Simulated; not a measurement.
# SrB4 (built on the sites of a database entry of SrIn4), mode at Γ of 449.7i cm⁻¹, pattern of space group no. 12: energy from the parent against largest atomic shift, fitted and tested on a withheld row

System: SrB4 (built on the sites of a database entry of SrIn4), mode at Γ of 449.7i cm⁻¹, pattern of space group no. 12, 1 Sr and 4 B in the cell. Cell as run: a = 5.712, b = 5.712, c = 5.712 Å, angles 148.0, 148.0, 45.8°, 5 atoms. From the study “What SrB4 (built on the sites of a database entry of SrIn4) distorts into”.

Method: DFT PBEsol, scalar-relativistic, plane waves, PAW. Settings shared by all rows: cutoff 420 eV, Methfessel-Paxton occupations, smearing width 0.2 eV. Each path keeps the symmetry of its pattern, so a lower phase may lie along a pattern not tried. The q mesh stands for a supercell only 6.3 Å across, so branches between the solved wavevectors are rough. A phonon run warned that its eigensolver left some bands unconverged in a pass. The starting cell was built on a prototype and not taken from a measurement, so the phase need not exist.

Computed values, one withheld:

```
largest atomic shift (Å)  energy from the parent (meV/atom)
                       0                                0.0
                    0.04                               -4.1
                    0.08                              -17.6
                    0.14                              -50.6
                    0.22                                  ?
                    0.32                              -85.1
                    0.45                               42.2
```

Q: Fit the rows given and predict the energy from the parent at largest atomic shift = 0.22 Å.

**Law.** Measured from the parent, where it is zero, the energy is expanded in even powers of the amplitude, as for a mode whose two signs are alike. In symbols, E = c2 u² + c4 u⁴ + c6 u⁶, with energy from the parent in meV/atom.

**Fit.** Least squares on 5 rows gives c2 = -3080.15, c4 = 27814.6 and c6 = -57159.7.

```
largest atomic shift (Å)  computed     fit  computed − fit
                    0.04      -4.1   -4.86            0.76
                    0.08     -17.6  -18.59            0.99
                    0.14     -50.6  -50.12           -0.48
                    0.32     -85.1  -85.12            0.02
                    0.45      42.2   42.20            0.00
```

The quadratic term is negative, so the parent is unstable along this mode; the fit's minimum lies at u = 0.266 Å, 98.9 meV/atom down.

**Prediction.** At largest atomic shift = 0.22 Å the law predicts -90.40 meV/atom. The computed value is -88.2 meV/atom, 2.20 above the prediction (2.4 % of it). The row lies between fitted rows, so this is an interpolation. The miss is 3.7 times the rms residual of the fit, 0.60.

Wall times in the study that this comes from, which may hold more runs than are used here (PBEsol, SrB4, cutoff 420 eV), all on 8 threads of Arm Neoverse V1, shared host:

| run | atoms | k-mesh | q-mesh | runs | wall time |
| --- | --- | --- | --- | --- | --- |
| SCF | 5 | 6×6×6 | – | 1 | 0.64 s |
| cell relaxation | 5 | 6×6×6 | – | 1 | 6.1 s |
| cell relaxation | 5 | 16×16×16 | – | 2 | 15 to 26 s each |
| SCF | 5 | 16×16×16 | – | 8 | 2.4 to 7.3 s each |
| DFPT phonons | 5 | 16×16×16 | – | 1 | 72 s |
| DFPT phonons | 5 | 16×16×16 | 2×2×2 | 1 | 6.2 min |
| SCF | 10 | 12×12×4 | – | 23 | 2.4 to 12 s each |
| cell relaxation | 10 | 12×12×4 | – | 3 | 53 to 92 s each |

[Logs are printed without paths, hosts, clocks, repeated set-up lines and the standing remarks that a program may print on its own settings, such as how far it seeks lower states.]

[Hosts, paths, dates, database ids (printed as entryN), source tags and the programs' standing remarks are cut or masked in the printed files.]
